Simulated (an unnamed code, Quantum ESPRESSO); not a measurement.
# Ir(111) under a row of overlayers, part 3 of 7

Which overlayers raise and which lower the work function of Ir(111), and does electronegativity predict it?

Quantum ESPRESSO 7.5; plane-wave DFT, LDA, GBRV ultrasoft pseudopotentials; geometry by the unnamed code with PAW datasets.

So far. Step 3 (SCF with pw.x, clean face): The run needed 27 iterations to bring the estimated error under 1e-07 Ry; the largest force on any atom, held or free, is 0.83 eV/Å. Step 3 (SCF with pw.x, clean face): Inside the slab this potential holds the local part of the pseudopotentials, which can be repulsive at the nuclei; only its value in the vacuum has a meaning of its own.

## Step 4: Projected density of states, clean face

projwfc.x splits the states by atom and orbital; the spilling says how much the atomic basis misses.

The input, clean.pdos.in:

```
&projwfc
  prefix = 'clean.esm'
  outdir = './out'
  filpdos = 'clean.pdos'
  Emin = -13.889
  Emax = -1.889
  DeltaE = 0.1
  ngauss = 0
  degauss = 0.01
/
```

Launch:

```bash
> OMP_NUM_THREADS=1 mpirun -n 4 projwfc.x -in clean.pdos.in > clean.pdos.out
```

Numbers of over 12 decimals in the logs are rounded to 6 here.

Output:

```text
[banner, memory and clock lines left out]
Program PROJWFC v.7.5 starts

          URL

     ./out/clean.esm.save/

     IMPORTANT: XC functional enforced from input :
     Exchange-correlation= PZ
                           (   1   1   0   0   0   0   0)
     Any further DFT definition will be discarded
     Please, verify this is what you really want

     negative rho (up, down):  1.569E+00 0.000E+00

     Gaussian broadening (read from input): ngauss,degauss=   0    0.010000

     Calling projwave ....
     one sub-group per band group will be used

     linear algebra parallelized on   4 procs

  Problem Sizes
  natomwfc =           60
  nx       =           30
  nbnd     =           46
  nkstot   =           19
  npwx     =         1163
  nkb      =          105

     Atomic states used for projection
     (read from pseudopotential files):

     state #   1: atom   1 (Ir ), wfc  1 (l=1 m= 1)
     state #   2: atom   1 (Ir ), wfc  1 (l=1 m= 2)
     state #   3: atom   1 (Ir ), wfc  1 (l=1 m= 3)
     state #   4: atom   1 (Ir ), wfc  2 (l=2 m= 1)
     state #   5: atom   1 (Ir ), wfc  2 (l=2 m= 2)
     state #   6: atom   1 (Ir ), wfc  2 (l=2 m= 3)
     state #   7: atom   1 (Ir ), wfc  2 (l=2 m= 4)
     state #   8: atom   1 (Ir ), wfc  2 (l=2 m= 5)
     state #   9: atom   1 (Ir ), wfc  3 (l=0 m= 1)
     state #  10: atom   1 (Ir ), wfc  4 (l=1 m= 1)
     state #  11: atom   1 (Ir ), wfc  4 (l=1 m= 2)
     state #  12: atom   1 (Ir ), wfc  4 (l=1 m= 3)
     state #  13: atom   2 (Ir ), wfc  1 (l=1 m= 1)
     state #  14: atom   2 (Ir ), wfc  1 (l=1 m= 2)
     state #  15: atom   2 (Ir ), wfc  1 (l=1 m= 3)
     state #  16: atom   2 (Ir ), wfc  2 (l=2 m= 1)
     state #  17: atom   2 (Ir ), wfc  2 (l=2 m= 2)
     state #  18: atom   2 (Ir ), wfc  2 (l=2 m= 3)
     state #  19: atom   2 (Ir ), wfc  2 (l=2 m= 4)
     state #  20: atom   2 (Ir ), wfc  2 (l=2 m= 5)
     state #  21: atom   2 (Ir ), wfc  3 (l=0 m= 1)
     state #  22: atom   2 (Ir ), wfc  4 (l=1 m= 1)
     state #  23: atom   2 (Ir ), wfc  4 (l=1 m= 2)
     state #  24: atom   2 (Ir ), wfc  4 (l=1 m= 3)
     state #  25: atom   3 (Ir ), wfc  1 (l=1 m= 1)
     state #  26: atom   3 (Ir ), wfc  1 (l=1 m= 2)
     state #  27: atom   3 (Ir ), wfc  1 (l=1 m= 3)
     state #  28: atom   3 (Ir ), wfc  2 (l=2 m= 1)
     state #  29: atom   3 (Ir ), wfc  2 (l=2 m= 2)
     state #  30: atom   3 (Ir ), wfc  2 (l=2 m= 3)
     state #  31: atom   3 (Ir ), wfc  2 (l=2 m= 4)
     state #  32: atom   3 (Ir ), wfc  2 (l=2 m= 5)
     state #  33: atom   3 (Ir ), wfc  3 (l=0 m= 1)
     state #  34: atom   3 (Ir ), wfc  4 (l=1 m= 1)
     state #  35: atom   3 (Ir ), wfc  4 (l=1 m= 2)
     state #  36: atom   3 (Ir ), wfc  4 (l=1 m= 3)
     state #  37: atom   4 (Ir ), wfc  1 (l=1 m= 1)
     state #  38: atom   4 (Ir ), wfc  1 (l=1 m= 2)
     state #  39: atom   4 (Ir ), wfc  1 (l=1 m= 3)
     state #  40: atom   4 (Ir ), wfc  2 (l=2 m= 1)
     state #  41: atom   4 (Ir ), wfc  2 (l=2 m= 2)
     state #  42: atom   4 (Ir ), wfc  2 (l=2 m= 3)
     state #  43: atom   4 (Ir ), wfc  2 (l=2 m= 4)
     state #  44: atom   4 (Ir ), wfc  2 (l=2 m= 5)
     state #  45: atom   4 (Ir ), wfc  3 (l=0 m= 1)
     state #  46: atom   4 (Ir ), wfc  4 (l=1 m= 1)
     state #  47: atom   4 (Ir ), wfc  4 (l=1 m= 2)
     state #  48: atom   4 (Ir ), wfc  4 (l=1 m= 3)
     state #  49: atom   5 (Ir ), wfc  1 (l=1 m= 1)
     state #  50: atom   5 (Ir ), wfc  1 (l=1 m= 2)
     state #  51: atom   5 (Ir ), wfc  1 (l=1 m= 3)
     state #  52: atom   5 (Ir ), wfc  2 (l=2 m= 1)
     state #  53: atom   5 (Ir ), wfc  2 (l=2 m= 2)
     state #  54: atom   5 (Ir ), wfc  2 (l=2 m= 3)
     state #  55: atom   5 (Ir ), wfc  2 (l=2 m= 4)
     state #  56: atom   5 (Ir ), wfc  2 (l=2 m= 5)
     state #  57: atom   5 (Ir ), wfc  3 (l=0 m= 1)
     state #  58: atom   5 (Ir ), wfc  4 (l=1 m= 1)
     state #  59: atom   5 (Ir ), wfc  4 (l=1 m= 2)
     state #  60: atom   5 (Ir ), wfc  4 (l=1 m= 3)

[... projections of each state ...]
Lowdin Charges:

     Atom #   1: total charge =  14.9968, s =  0.4270,
     Atom #   1: total charge =  14.9968, p =  6.9338, pz=  2.2194, px=  2.3572, py=  2.3572,
     Atom #   1: total charge =  14.9968, d =  7.6361, dz2=  1.5093, dxz=  1.5962, dyz=  1.5962, dx2-y2=  1.4672, dxy=  1.4672,
     Atom #   2: total charge =  14.9776, s =  0.3356,
     Atom #   2: total charge =  14.9776, p =  7.0328, pz=  2.3539, px=  2.3394, py=  2.3394,
     Atom #   2: total charge =  14.9776, d =  7.6092, dz2=  1.4733, dxz=  1.5527, dyz=  1.5527, dx2-y2=  1.5152, dxy=  1.5152,
     Atom #   3: total charge =  14.9845, s =  0.3366,
     Atom #   3: total charge =  14.9845, p =  7.0310, pz=  2.3412, px=  2.3449, py=  2.3449,
     Atom #   3: total charge =  14.9845, d =  7.6169, dz2=  1.4463, dxz=  1.5589, dyz=  1.5589, dx2-y2=  1.5265, dxy=  1.5265,
     Atom #   4: total charge =  14.9795, s =  0.3359,
     Atom #   4: total charge =  14.9795, p =  7.0328, pz=  2.3534, px=  2.3397, py=  2.3397,
     Atom #   4: total charge =  14.9795, d =  7.6108, dz2=  1.4747, dxz=  1.5541, dyz=  1.5541, dx2-y2=  1.5140, dxy=  1.5140,
     Atom #   5: total charge =  14.9953, s =  0.4257,
     Atom #   5: total charge =  14.9953, p =  6.9353, pz=  2.2212, px=  2.3570, py=  2.3570,
     Atom #   5: total charge =  14.9953, d =  7.6342, dz2=  1.5080, dxz=  1.5932, dyz=  1.5932, dx2-y2=  1.4698, dxy=  1.4698,
     Spilling Parameter:   0.0009

Note: The following floating-point exceptions are signalling: IEEE_DIVIDE_BY_ZERO IEEE_UNDERFLOW_FLAG
Note: The following floating-point exceptions are signalling: IEEE_DIVIDE_BY_ZERO IEEE_UNDERFLOW_FLAG
Note: The following floating-point exceptions are signalling: IEEE_DIVIDE_BY_ZERO IEEE_UNDERFLOW_FLAG
Note: The following floating-point exceptions are signalling: IEEE_DIVIDE_BY_ZERO IEEE_UNDERFLOW_FLAG
```

Hardware: 4 MPI ranks of Arm Neoverse V2, shared host.

This step gave:

* spilling of the projection: 9.00e-4

Projected DOS an atom over height of the atomic layer and energy from the Fermi level. Columns are the atomic layers from the bottom up.

Ten even steps from '_' (0.18 states/eV) to '@' (2.03 states/eV), each cell a mean:
```
--++**++--
**######**
**--..--**
##======##
**++::++**
**------**
##--##--##
**--==--**
**==--==**
@@====++%%
@@**%%**@@
##%%%%%%##
--++++++--
==++**++--
++++**++==
::--::==::
--++--++--
++##==##++
::++++++::
..++++++..
__------__
__......__
```
Columns: height of the atomic layer (Å) from -4.44 to 4.44; rows upwards: energy from the Fermi level (eV) from -8.00 to 1.20.

The atomic orbitals miss 0.1 % of the occupied states; for empty states the projections can miss much more.

## Step 5: Geometry from the unnamed code, Ag overlayer

Level of this step: plane-wave DFT, PBE, unnamed-code PAW (unnamed code).

System of this step: Ir(111), 5 layers, one monolayer of Ag on fcc sites. The cell holds 6 atoms: 5 Ir and 1 Ag. Cell: a = 2.715 Å, b = 2.715 Å, c = 27.868 Å, α = 90.0°, β = 90.0°, γ = 60.0°. It derives from Ir. Vacuum lies along c.

The input, input.yaml:

```yaml
crystal:
  lattice:
    - [2.7152900398, 0.0, 0.0]
    - [1.3576450199, 2.3515101531, 0.0]
    - [0.0, 0.0, 27.8681001348]
  atoms:
    - { symbol: Ir, position: [0.6666666667, 0.6666666667, 0.2978315694] }
    - { symbol: Ir, position: [0.0, 0.0, 0.3773857917] }
    - { symbol: Ir, position: [0.3333333333, 0.3333333333, 0.4569400141] }
    - { symbol: Ir, position: [0.6666666667, 0.6666666667, 0.5364942364] }
    - { symbol: Ir, position: [0.0, 0.0, 0.6160484587] }
    - { symbol: Ag, position: [0.3333333333, 0.3333333333, 0.7018838842] }
kpoints:
  mp_grid: { grid: [12, 12, 1] }
hamiltonian:
  xc: pbe
scf:
  occupations: { method: fermi_dirac, width: 0.1 }
  convergence: { dr2_threshold: 1.0e-08 }
efield:
  axis: 3
  dipole_correction: true
  ramp_position: 0.97
  ramp_width: 0.04
relax:
  f_tol: 0.01
  constraints: [{ sites: [0, 1, 2] }]
output:
  write_potential: true
  write_density: true
  volumetric_format: npy
```

Launch:

```bash
> dft run input.yaml --threads 4 --pin off --max-ram 8192MiB --backend cpu --events-out ev --progress --plain --runs-dir out
```

Output:

```text
[...]
Crystal: 6 atoms, lattice volume = 177.939 Å³
Basis set: ecut = 420 eV, 3519 PW (Γ), exchange–correlation on 40×40×384 points (8 copies of the dense FFT grid, shifted against one another)
Bands: 63, of which v1, the nominal top of the filled ones, is band 52 counted from 1 (51 counted from 0)
Symmetry: 6 space group operations
[...]
atoms:
    - { symbol: Ir, position: [0.666667, 0.666667, 0.2978315694] }
    - { symbol: Ir, position: [0.0, 0.0, 0.377386] }
    - { symbol: Ir, position: [0.333333, 0.333333, 0.4569400141] }
    - { symbol: Ir, position: [0.666667, 0.666667, 0.537691] }
    - { symbol: Ir, position: [9.378503395738258e-19, 0, 0.616761] }
    - { symbol: Ag, position: [0.333333, 0.333333, 0.705656] }
[key lines of the parts left out:]
SCF converged after 7 iterations
Free energy (F): -67265.512722 eV
Fermi energy:    9.221685 eV
Dipole field:    D = 0.023512 V/Å  (p = 0.023121 e·Å, saw-weighted, corrected)
Work function:   Φ+ = 4.8763 eV   Φ− = 5.5315 eV
```

It took 20 s on 4 threads; peak memory 0.6 GiB; 78 s of CPU time.

The steps of the relaxation:

```tsv
step	energy less that of the first step (eV)	largest force component (eV/Å)
1	0.0000	0.4043
2	-0.0082	0.2634
3	-0.0191	0.0741
4	-0.0198	0.0049
```

The atoms that moved most (Å):

```tsv
atom	dx	dy	dz	length
Ag6	0.000	0.000	0.105	0.105
Ir4	0.000	0.000	0.033	0.033
Ir5	0.000	0.000	0.020	0.020
```

Final coordinates:

```cif
data_structure
_symmetry_space_group_name_H-M 'P 1'
_symmetry_Int_Tables_number 1
_cell_length_a 2.7153
_cell_length_b 2.7153
_cell_length_c 27.8681
_cell_angle_alpha 90.000
_cell_angle_beta 90.000
_cell_angle_gamma 60.000
_cell_volume 177.94
loop_
_atom_site_label
_atom_site_type_symbol
_atom_site_fract_x
_atom_site_fract_y
_atom_site_fract_z
_atom_site_occupancy
Ir1 Ir 0.66667 0.66667 0.29783 1
Ir2 Ir 0.00000 0.00000 0.37739 1
Ir3 Ir 0.33333 0.33333 0.45694 1
Ir4 Ir 0.66667 0.66667 0.53769 1
Ir5 Ir 0.00000 0.00000 0.61676 1
Ag6 Ag 0.33333 0.33333 0.70566 1
```

The relaxation lowers the energy by 3 meV an atom. Held were the atoms numbered 1, 2 and 3; the forces quoted are those on the free ones.

This step gave:

| Quantity | Value |
| --- | --- |
| free energy | -67265.5127 eV |
| energy at zero smearing | -67265.4193 eV |
| smearing term TS | 0.1868 eV |
| Fermi energy | 9.222 eV |
| work function of the upper face | 4.876 eV |
| work function of the lower face | 5.531 eV |
| dipole along the normal | 0.02312 e·Å |

[end of part 3 of 7]

[Logs are printed without paths, hosts, clocks, repeated set-up lines and the standing remarks that a program may print on its own settings, such as how far it seeks lower states.]

[Hosts, paths, dates, database ids (printed as entryN), source tags and the programs' standing remarks are cut or masked in the printed files.]

[Maps of the electrostatic potential energy from the unnamed code leave out the sawtooth potential of an applied field or a dipole correction, so their vacuum need not be flat; planar profiles and work functions include it.]
